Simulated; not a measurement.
# Co(0001) / 2 layers hBN / Co(0001) under bias, part 2 of 3

How much leaks through the barrier in Co(0001) / 2 layers hBN / Co(0001)?

unnamed code; plane-wave DFT, PBE+D3(BJ), PAW files, collinear spin; relaxation of a short slab with its lowest layers held; PAW set soft_1 (the session's first sound run).

So far. Step 2 (Relaxation of a short slab): The largest force component on a free atom ends at 0.030 eV/Å, under the tolerance of 0.03, after 6 steps.

**3. Under bias**

Bulk layers are now laid under and over the relaxed middle, so that the leads repeat exactly. The density is solved on a 9×9 mesh with one point along the slab's normal, since vacuum closes the cell; the transmission takes a finer 24×24 mesh, because tunnelling weighs small parts of the zone. The current is taken at 300 K, and the energy step of 0.036 eV resolves that Fermi function; the density is filled with the wider smearing of 0.1 eV, which the coarser mesh needs. The outer part of each lead acts as a reservoir.

This step: plane-wave DFT, PBE, PAW files, collinear spin; density and current solved under bias between two reservoirs (Landauer), middle relaxed in a short slab, bulk layers laid on; PAW set soft_1.

System of this step: Co(0001) / 2 layers hBN / Co(0001). The cell holds 29 atoms: 25 Co, 2 N and 2 B. Its edges and angles: a = 2.505 Å, b = 2.505 Å, c = 67.986 Å, α = 90.0°, β = 90.0°, γ = 120.0°. It derives from BN and Co. Regions: left lead, 13 atoms (13 Co); barrier, 4 atoms (2 N and 2 B); right lead, 12 atoms (12 Co). Vacuum lies along c.

input.yaml

```yaml
crystal:
  lattice:
    - [2.5054, 0.0, 0.0]
    - [-1.2527, 2.1697400466, 0.0]
    - [0.0, 0.0, 67.9864069659]
  atoms:
    - { symbol: Co, position: [0.0, 0.0, 0.1029617583], spin: 2.0 }
    - { symbol: Co, position: [0.3333333333, 0.6666666667, 0.1330361524], spin: 2.0 }
    - { symbol: Co, position: [0.0, 0.0, 0.1631105466], spin: 2.0 }
    - { symbol: Co, position: [0.3333333333, 0.6666666667, 0.1931849407], spin: 2.0 }
    - { symbol: Co, position: [0.0, 0.0, 0.2232593349], spin: 2.0 }
    - { symbol: Co, position: [0.3333333333, 0.6666666667, 0.253333729], spin: 2.0 }
    - { symbol: Co, position: [0.0, 0.0, 0.2834081232], spin: 2.0 }
    - { symbol: Co, position: [0.3333333333, 0.6666666667, 0.3134825173], spin: 2.0 }
    - { symbol: Co, position: [0.0, 0.0, 0.3435569115], spin: 2.0 }
    - { symbol: Co, position: [0.3333333333, 0.6666666667, 0.3736313056], spin: 2.0 }
    - { symbol: Co, position: [0.0, 0.0, 0.4037056998], spin: 2.0 }
    - { symbol: Co, position: [0.3333333333, 0.6666666667, 0.4331188869], spin: 2.0 }
    - { symbol: Co, position: [0.0, 0.0, 0.4614085248], spin: 2.0 }
    - { symbol: "N", position: [0.0, 0.0, 0.4924289805] }
    - { symbol: B, position: [0.3333333333, 0.6666666667, 0.4906462094] }
    - { symbol: "N", position: [0.3333333333, 0.6666666667, 0.5369569575] }
    - { symbol: B, position: [0.0, 0.0, 0.5387334183] }
    - { symbol: Co, position: [0.3333333333, 0.6666666667, 0.5680035333], spin: 2.0 }
    - { symbol: Co, position: [0.6666666667, 0.3333333333, 0.5962943002], spin: 2.0 }
    - { symbol: Co, position: [0.3333333333, 0.6666666667, 0.6263686944], spin: 2.0 }
    - { symbol: Co, position: [0.6666666667, 0.3333333333, 0.6564430885], spin: 2.0 }
    - { symbol: Co, position: [0.3333333333, 0.6666666667, 0.6865174827], spin: 2.0 }
    - { symbol: Co, position: [0.6666666667, 0.3333333333, 0.7165918768], spin: 2.0 }
    - { symbol: Co, position: [0.3333333333, 0.6666666667, 0.746666271], spin: 2.0 }
    - { symbol: Co, position: [0.6666666667, 0.3333333333, 0.7767406651], spin: 2.0 }
    - { symbol: Co, position: [0.3333333333, 0.6666666667, 0.8068150593], spin: 2.0 }
    - { symbol: Co, position: [0.6666666667, 0.3333333333, 0.8368894534], spin: 2.0 }
    - { symbol: Co, position: [0.3333333333, 0.6666666667, 0.8669638476], spin: 2.0 }
    - { symbol: Co, position: [0.6666666667, 0.3333333333, 0.8970382417], spin: 2.0 }
magnetization:
  spin_polarized: true
kpoints:
  mp_grid: { grid: [9, 9, 1] }
hamiltonian:
  xc: pbe
  pseudopotentials: { kind: paw, paw: { folder: soft_1 } }
scf:
  occupations: { method: fermi_dirac, width: 0.1 }
  max_iter: 80
output:
  current_voltage:
    leads: [[4, 6], [23, 25]]
    bias: [0.25, 0.5, 1.0]
    kmesh: [24, 24]
    de: 0.036
    electrode_ends: [12, 17]
  write_potential: true
  write_density: true
  volumetric_format: npy
  elf: true
```

On the command line:

```sh
$ dft run input.yaml --threads 4 --pin off --max-ram 15360MiB --backend cpu --events-out ev --progress --plain --runs-dir out
```

Numbers of over 12 decimals in the logs are rounded to 6 here.

The program printed:

```text
[...]
Crystal: 29 atoms, lattice volume = 369.579 Å³
Basis set: ecut = 420 eV, 7169 PW (Γ)
Bands: 295, of which v1, the nominal top of the filled ones, is band 221 counted from 1 (220 counted from 0)
Symmetry: 6 space group operations
[...]
k-points: 12 of 81 (time reversal used)
[...]
Starting moments: Σ|m| = 50 μB on 25 of 29 sites
[...]
SCF iter   1: F=—  HF=-129229.711131 eV  |F-HF|=—  |Δ(HF+E_count)|=         —  Δρ=5.68e-2 (↑4.11e-2 ↓5.68e-2)  dr2=5.82e1  dr2_m=1.03e0  M=43.953 μB ∫|m|=45.856 μB  β_m=0.30  ethr=3.10e-3  ⟨swp⟩=6.6  Hψ=28095  notcnv=0  defer=465
[...]
SCF iter  17: F=-129236.255703 eV  HF=-129236.255704 eV  |F-HF|=4.27e-8  |Δ(HF+E_count)|=   1.47e-8  Δρ=1.73e-6 (↑9.31e-7 ↓1.73e-6)  dr2=4.82e-8  dr2_m=9.23e-10  M=39.495 μB ∫|m|=43.938 μB  ethr=2.27e-11  ⟨swp⟩=11.5  Hψ=35142  notcnv=0
SCF 1 converged in 17 iterations: F = -129236.255703 eV  dr2 = 4.82e-8
[...]
bias +0 V, iteration  1: dr2 9.32e-2 eV, mean Fermi level 13.6409 eV
bias +0 V, iteration  2: dr2 4.05e-2 eV, mean Fermi level 13.6426 eV
bias +0 V, iteration  3: dr2 1.74e-3 eV, mean Fermi level 13.6391 eV
bias +0 V, iteration  4: dr2 1.48e-3 eV, mean Fermi level 13.6448 eV
bias +0 V, iteration  5: dr2 6.62e-4 eV, mean Fermi level 13.6418 eV
bias +0 V, iteration  6: dr2 1.13e-4 eV, mean Fermi level 13.6425 eV
bias +0 V, iteration  7: dr2 2.70e-5 eV, mean Fermi level 13.6420 eV
bias +0 V, iteration  8: dr2 1.31e-5 eV, mean Fermi level 13.6424 eV
bias +0 V, iteration  9: dr2 4.75e-6 eV, mean Fermi level 13.6425 eV
bias +0 V, iteration 10: dr2 1.21e-6 eV, mean Fermi level 13.6425 eV
bias +0 V, iteration 11: dr2 1.12e-6 eV, mean Fermi level 13.6425 eV
bias +0 V, iteration 12: dr2 6.08e-7 eV, mean Fermi level 13.6426 eV
bias +0 V, iteration 13: dr2 1.24e-7 eV, mean Fermi level 13.6425 eV
bias +0 V, iteration 14: dr2 1.05e-8 eV, mean Fermi level 13.6425 eV
bias +0.25 V, iteration  1: dr2 3.18e2 eV, mean Fermi level 13.6364 eV
bias +0.25 V, iteration  2: dr2 1.20e2 eV, mean Fermi level 13.6406 eV
bias +0.25 V, iteration  3: dr2 1.67e-1 eV, mean Fermi level 13.6378 eV
bias +0.25 V, iteration  4: dr2 2.47e-2 eV, mean Fermi level 13.6385 eV
bias +0.25 V, iteration  5: dr2 7.71e-2 eV, mean Fermi level 13.6399 eV
bias +0.25 V, iteration  6: dr2 7.32e-3 eV, mean Fermi level 13.6387 eV
bias +0.25 V, iteration  7: dr2 1.06e-2 eV, mean Fermi level 13.6394 eV
bias +0.25 V, iteration  8: dr2 7.13e-3 eV, mean Fermi level 13.6386 eV
bias +0.25 V, iteration  9: dr2 4.28e-4 eV, mean Fermi level 13.6391 eV
bias +0.25 V, iteration 10: dr2 6.08e-4 eV, mean Fermi level 13.6388 eV
bias +0.25 V, iteration 11: dr2 2.12e-4 eV, mean Fermi level 13.6389 eV
bias +0.25 V, iteration 12: dr2 5.53e-5 eV, mean Fermi level 13.6388 eV
bias +0.25 V, iteration 13: dr2 6.27e-6 eV, mean Fermi level 13.6388 eV
bias +0.25 V, iteration 14: dr2 3.01e-6 eV, mean Fermi level 13.6388 eV
bias +0.25 V, iteration 15: dr2 1.99e-6 eV, mean Fermi level 13.6388 eV
bias +0.25 V, iteration 16: dr2 7.70e-7 eV, mean Fermi level 13.6388 eV
bias +0.25 V, iteration 17: dr2 9.84e-8 eV, mean Fermi level 13.6388 eV
bias +0.5 V, iteration  1: dr2 1.27e-4 eV, mean Fermi level 13.6352 eV
bias +0.5 V, iteration  2: dr2 1.16e-5 eV, mean Fermi level 13.6351 eV
bias +0.5 V, iteration  3: dr2 1.40e-5 eV, mean Fermi level 13.6351 eV
bias +0.5 V, iteration  4: dr2 1.47e-5 eV, mean Fermi level 13.6350 eV
bias +0.5 V, iteration  5: dr2 8.01e-6 eV, mean Fermi level 13.6351 eV
bias +0.5 V, iteration  6: dr2 4.83e-7 eV, mean Fermi level 13.6351 eV
bias +0.5 V, iteration  7: dr2 2.99e-7 eV, mean Fermi level 13.6351 eV
bias +0.5 V, iteration  8: dr2 9.53e-8 eV, mean Fermi level 13.6351 eV
bias +1 V, iteration  1: dr2 3.95e-4 eV, mean Fermi level 13.6276 eV
bias +1 V, iteration  2: dr2 3.22e-4 eV, mean Fermi level 13.6274 eV
bias +1 V, iteration  3: dr2 1.43e-4 eV, mean Fermi level 13.6276 eV
bias +1 V, iteration  4: dr2 3.37e-5 eV, mean Fermi level 13.6274 eV
bias +1 V, iteration  5: dr2 2.39e-5 eV, mean Fermi level 13.6275 eV
bias +1 V, iteration  6: dr2 1.82e-5 eV, mean Fermi level 13.6276 eV
bias +1 V, iteration  7: dr2 3.81e-6 eV, mean Fermi level 13.6275 eV
bias +1 V, iteration  8: dr2 1.36e-6 eV, mean Fermi level 13.6276 eV
bias +1 V, iteration  9: dr2 3.02e-7 eV, mean Fermi level 13.6276 eV
bias +1 V, iteration 10: dr2 6.16e-8 eV, mean Fermi level 13.6276 eV
transmission: 480 of 4758 steps passed
transmission: 956 of 4758 steps passed
[...]
transmission: 4758 of 4758 steps passed
[...]
SCF converged after 17 iterations
Magnetization: 39.4949 μB (240.2475 up, 200.7525 down)
Absolute magnetization: 43.9872 μB (∫|ρ↑−ρ↓|, with the PAW one-centre terms)
[...]
Per-site moments (μB) at R_I (Å): [(1.770656, 1.033141), (1.689194, 1.033141), (1.650466, 1.033141), (1.659094, 1.033141), (1.655051, 1.033141), (1.653149, 1.033141), (1.656525, 1.033141), (1.660576, 1.033141), (1.654643, 1.033141), (1.663816, 1.033141), (1.643781, 1.018059), (1.631855, 0.992701), (1.562801, 0.869950), (0.00709392, 0.598770), (-0.00941358, 0.598770), (0.00842221, 0.598755), (-0.00860761, 0.598755), (1.571311, 0.870682), (1.638794, 0.992726), (1.653545, 1.033141), (1.656631, 1.033141), (1.653515, 1.033141), (1.654004, 1.033141), (1.652329, 1.033141), (1.649536, 1.033141), (1.655064, 1.033141), (1.647784, 1.033141), (1.685373, 1.033141), (1.767739, 1.033141)]
Free energy (F): -129236.255703 eV
[...]
Internal energy: -129235.438928 eV  (E = F + TS)
E sigma→0 (E₀):  -129235.847316 eV
Entropy (-TS):   -0.816775 eV (-28.165 meV/atom)
Fermi energy:    13.638769 eV
[...]
--- Band table (eV; the first three rows and the last of 24) ---
  k-point 0 ↑: bands = [... 217 lower, 12.1013, 12.2020, 12.2020, 12.2505, 12.2546, 12.2546, 12.3456, 12.3456, ... 70 higher]
  k-point 1 ↑: bands = [... 217 lower, 11.9044, 11.9880, 12.0116, 12.0195, 12.0586, 12.1170, 12.1617, 12.1639, ... 70 higher]
  k-point 2 ↑: bands = [... 217 lower, 12.0309, 12.0404, 12.0628, 12.0907, 12.1224, 12.1952, 12.2132, 12.2408, ... 70 higher]
  k-point 11 ↓: bands = [... 217 lower, 14.5694, 14.5758, 14.5881, 14.5951, 14.5973, 14.5985, 14.6201, 14.6316, ... 70 higher]
--- Current–voltage curve ---
  leads      : [4, 6] from 7.00 to 27.45 and [23, 25] from 40.54 to 60.99 Å, reservoirs outside 20.01 and 47.97
  electrodes : end at 31.37 and 38.62 Å
  density    : 315 bands, filled at a thermal energy of 1.000e-1 eV; current at 300 K
  bias (V)   current (A)   every other point   every other energy   edges, levels   drop (V)   electrons moved   misfit (meV)   iterations
        +0      0.0000e0            0.0000e0             0.0000e0        0.0000e0     +0.000            0.00e0           18.1   14
     +0.25     1.7175e-7           1.7074e-7            1.7145e-7       8.9211e-9     +0.249           3.45e-3           17.7   17
      +0.5     3.2038e-7           3.2123e-7            3.2033e-7       1.6237e-9     +0.497           6.91e-3           17.3   8
        +1     5.9285e-7           6.0143e-7            5.9400e-7       2.2606e-8     +0.995           1.38e-2           17.7   10
  At 0 V the conductance is 7.2863e-7 S, 1.3404e13 S/m².
```

Run time: 63 min. Hardware: 4 threads of Arm Neoverse N1, shared host; peak memory 4.9 GiB; 4 h of CPU time.

This step gave:

```yaml
free_energy: -129236.2557 eV
energy_at_zero_smearing: -129235.8473 eV
fermi_energy: 13.64 eV
magnetization: 39.49 μB
absolute_magnetization: 43.99 μB
conductance_at_0_v: 1.34e13 S/m²
conductance_at_0_v_per_cell: 0.009404 G₀
current_at_0p25_v: 1.72e-7 A
voltage_drop_at_0p25_v: 0.2485 V
current_at_0p5_v: 3.20e-7 A
voltage_drop_at_0p5_v: 0.4973 V
current_at_1_v: 5.93e-7 A
voltage_drop_at_1_v: 0.9953 V
cell_area: 5.436 Å²
i_v_at_the_lowest_positive_bias_per_cell: 0.008867 G₀
```

Cell area 5.436 Å². Current through one cell against bias:

```
bias (V)  I (μA)  current ampere up (μA)  current_ampere down (μA)
   0.000       0                       0                         0
   0.250   0.172                   0.130                    0.0421
   0.500   0.320                   0.252                    0.0683
   1.000   0.593                   0.494                    0.0987
```

Curves for up to five of the biases; the window between the two Fermi levels is ±V/2. Transmission per spin, zone mean, spin up against energy, zero at the mean Fermi level; read off at these points:

```
energy (eV)     0 V  0.25 V   0.5 V      1 V
     -0.792       -       -       -  0.00805
     -0.720       -       -       -   0.0103
     -0.648       -       -       -   0.0105
     -0.612       -       -       -  0.00971
     -0.540       -       -  0.0195   0.0117
     -0.468       -       -  0.0123   0.0119
     -0.396       -  0.0134  0.0120   0.0158
     -0.360       -  0.0134  0.0129   0.0151
     -0.288  0.0145  0.0135  0.0130   0.0169
     -0.216  0.0143  0.0139  0.0129   0.0131
     -0.144  0.0137  0.0138  0.0125   0.0131
     -0.108  0.0140  0.0137  0.0131   0.0127
     -0.036  0.0138  0.0135  0.0132   0.0120
      0.000  0.0137  0.0134  0.0132   0.0120
      0.036  0.0136  0.0133  0.0131   0.0114
      0.108  0.0134  0.0132  0.0127   0.0116
      0.144  0.0133  0.0132  0.0130   0.0122
      0.216  0.0132  0.0131  0.0128   0.0123
      0.288  0.0135  0.0130  0.0127   0.0121
      0.360       -  0.0130  0.0126   0.0119
      0.396       -  0.0132  0.0125   0.0120
      0.468       -       -  0.0124   0.0119
      0.540       -       -  0.0128   0.0118
      0.612       -       -       -   0.0117
      0.648       -       -       -   0.0117
      0.720       -       -       -   0.0115
      0.792       -       -       -   0.0119
```

Curves for up to five of the biases; the window between the two Fermi levels is ±V/2. Transmission per spin, zone mean, spin down against energy, zero at the mean Fermi level; read off at these points:

```csv
energy (eV),0 V,0.25 V,0.5 V,1 V
-0.792,-,-,-,6.5e-4
-0.720,-,-,-,9.6e-4
-0.648,-,-,-,0.00133
-0.540,-,-,0.00236,0.00189
-0.468,-,-,0.00304,0.00183
-0.396,-,0.00533,0.00403,0.00239
-0.324,-,0.00553,0.00413,0.00316
-0.252,0.00656,0.00538,0.00428,0.00193
-0.144,0.00531,0.00481,0.00422,0.00271
-0.108,0.00644,0.00424,0.00383,0.00307
-0.072,0.00455,0.00491,0.00357,0.00334
0.000,0.00376,0.00448,0.00335,0.00171
0.072,0.00486,0.00357,0.00334,0.00236
0.144,0.00543,0.00323,0.00303,0.00175
0.252,0.00451,0.00370,0.00319,0.00184
0.324,-,0.00389,0.00383,0.00293
0.396,-,0.00522,0.00467,0.00346
0.468,-,-,0.00337,0.00376
0.540,-,-,0.00486,0.00521
0.648,-,-,-,0.00762
0.720,-,-,-,0.00815
0.792,-,-,-,0.0105
```

Open channels of the leads at 0 V, zone mean against energy, zero at the Fermi level:

```csv
energy (eV),channels left up,channels_left down,channels right up,channels_right down
-0.288,0.533,1.21,0.533,1.23
-0.252,0.531,1.27,0.531,1.25
-0.216,0.531,1.28,0.531,1.28
-0.180,0.594,1.29,0.573,1.29
-0.144,0.562,1.29,0.562,1.29
-0.108,0.583,1.30,0.583,1.30
-0.072,0.583,1.22,0.583,1.22
-0.036,0.583,1.32,0.583,1.32
0.000,0.583,1.28,0.583,1.28
0.036,0.583,1.35,0.583,1.35
0.072,0.573,1.32,0.573,1.32
0.108,0.573,1.31,0.573,1.31
0.144,0.562,1.31,0.562,1.31
0.180,0.542,1.26,0.542,1.26
0.216,0.562,1.24,0.562,1.24
0.252,0.604,1.24,0.604,1.24
0.288,0.604,1.20,0.604,1.20
```

The Hartree potential energy less that at 0 V, planar mean by z:

```csv
z (Å),0.25 V (eV),0.5 V (eV),1 V (eV)
0.0,-0.0035,-0.0072,-0.0165
2.5,0.0556,0.111,0.222
5.0,0.111,0.222,0.445
7.5,0.121,0.242,0.485
10.0,0.121,0.243,0.485
12.5,0.121,0.242,0.485
15.0,0.121,0.242,0.485
17.5,0.121,0.242,0.484
20.0,0.121,0.241,0.483
22.5,0.121,0.241,0.483
25.0,0.121,0.241,0.483
27.5,0.121,0.242,0.484
30.0,0.119,0.239,0.478
32.5,0.106,0.213,0.427
35.0,-0.00539,-0.00916,-0.0113
37.5,-0.114,-0.229,-0.456
40.0,-0.127,-0.254,-0.508
42.5,-0.128,-0.256,-0.513
45.0,-0.128,-0.256,-0.513
47.5,-0.127,-0.255,-0.511
50.0,-0.128,-0.255,-0.511
52.5,-0.128,-0.257,-0.513
55.0,-0.129,-0.257,-0.515
57.5,-0.129,-0.258,-0.515
60.0,-0.129,-0.257,-0.513
62.5,-0.125,-0.251,-0.506
65.0,-0.0737,-0.148,-0.301
67.5,-0.0150,-0.0303,-0.0630
```

Spin density in the ca plane at fractional y = 0.667, with atoms of Co and B and N within 0.2 Å of it.

Ten even steps from '0' (0.0 e/Å³) to '9' (4.1 e/Å³), each cell a mean:
```
00000000000000000000000000000000000000000000
00000000000000000000000000000000000000000000
00000000000000000000000000000000000000000000
21000000001210000000000000000000000121000000
92000000004930000000000000000000000384000000
92000000004930000000000000000000000395000000
21000000001210000000000000000000000121000000
00000000000000000000000000000000000000000000
```
Columns run along c (16.0 Å, from fractional 0.37 to 0.61 of the cell), rows up along a (2.5 Å). Atoms in or near the plane, at fractional coordinates: Co at (0.43, 0.33), B at (0.49, 0.33), N at (0.54, 0.33), Co at (0.57, 0.33).

ELF in the ca plane at fractional y = 0.667, with atoms of Co and B and N within 0.2 Å of it. It is the smooth field of the valence electrons, not physical close to the nuclei.

Values, 5 rows by 16 columns, each cell a mean:
```
0.25 0.21 0.21 0.26 0.26 0.21 0.21 0.40 0.65 0.13 0.24 0.36 0.24 0.25 0.22 0.21
0.22 0.22 0.20 0.23 0.22 0.22 0.20 0.45 0.67 0.11 0.47 0.63 0.21 0.23 0.23 0.20
0.40 0.27 0.28 0.30 0.41 0.27 0.31 0.35 0.33 0.10 0.67 0.59 0.27 0.46 0.27 0.28
0.45 0.29 0.31 0.33 0.47 0.29 0.35 0.31 0.24 0.10 0.67 0.50 0.29 0.53 0.28 0.31
0.24 0.23 0.22 0.23 0.25 0.23 0.22 0.45 0.63 0.11 0.58 0.72 0.22 0.26 0.24 0.20
```
Columns run along c (16.0 Å, from fractional 0.37 to 0.61 of the cell), rows up along a (2.5 Å). Atoms in or near the plane, at fractional coordinates: Co at (0.43, 0.33), B at (0.49, 0.33), N at (0.54, 0.33), Co at (0.57, 0.33).

Electrostatic potential energy in the ca plane at fractional y = 0.667, with atoms of Co and B and N within 0.2 Å of it. With pseudopotentials it is smooth inside the atoms' cores, unlike the true potential.

Ten even steps from '0' (-33 eV) to '9' (16 eV), each cell a mean:
```
89974368987799999987789988998545899889986458
89974468987799999987789988998545899889986458
57986689987799999977889755798767997557997678
04898899852479999832588300379889983003899889
02799999720169999600277100069999971001799999
01799999720169999600277100069999971001799999
04898899852479999832588300379989983003899899
47986689886789999976789744798767997447997678
```
Columns run along c (16.0 Å, from fractional 0.44 to 0.67 of the cell; values clipped at the 3rd and 97th percentile), rows up along a (2.5 Å). Atoms in or near the plane, at fractional coordinates: B at (0.49, 0.33), N at (0.54, 0.33), Co at (0.57, 0.33), Co at (0.63, 0.33).

The biased cycles converged, and the potential of a lead differs from one period to the next by at most 18 meV, within some hundredths of an eV as wanted.

By hand: at 1 V the transmission averages 0.00790 per spin between −V/2 and V/2, so I ≈ G0 T V = 7.748×10⁻⁵ S × 0.00790 × 1 V = 6.1e-7 A, against 5.9e-7 A from the program's sum.

**4. Slope of the curve**

This step: plane-wave DFT, PBE, PAW files, collinear spin; density and current solved under bias between two reservoirs (Landauer), differences of the sweep; PAW set soft_1.

Table of dI/dV by differences by bias:

| bias (V) | dI/dV by differences (G0 a cell) |
| --- | --- |
| 0.125 | 0.00887 |
| 0.375 | 0.00767 |
| 0.750 | 0.00703 |

(Continued in part 3 of 3.)

[Logs are printed without paths, hosts, clocks, repeated set-up lines and the standing remarks that a program may print on its own settings, such as how far it seeks lower states.]

[Hosts, paths, dates, database ids (printed as entryN), source tags and the programs' standing remarks are cut or masked in the printed files.]
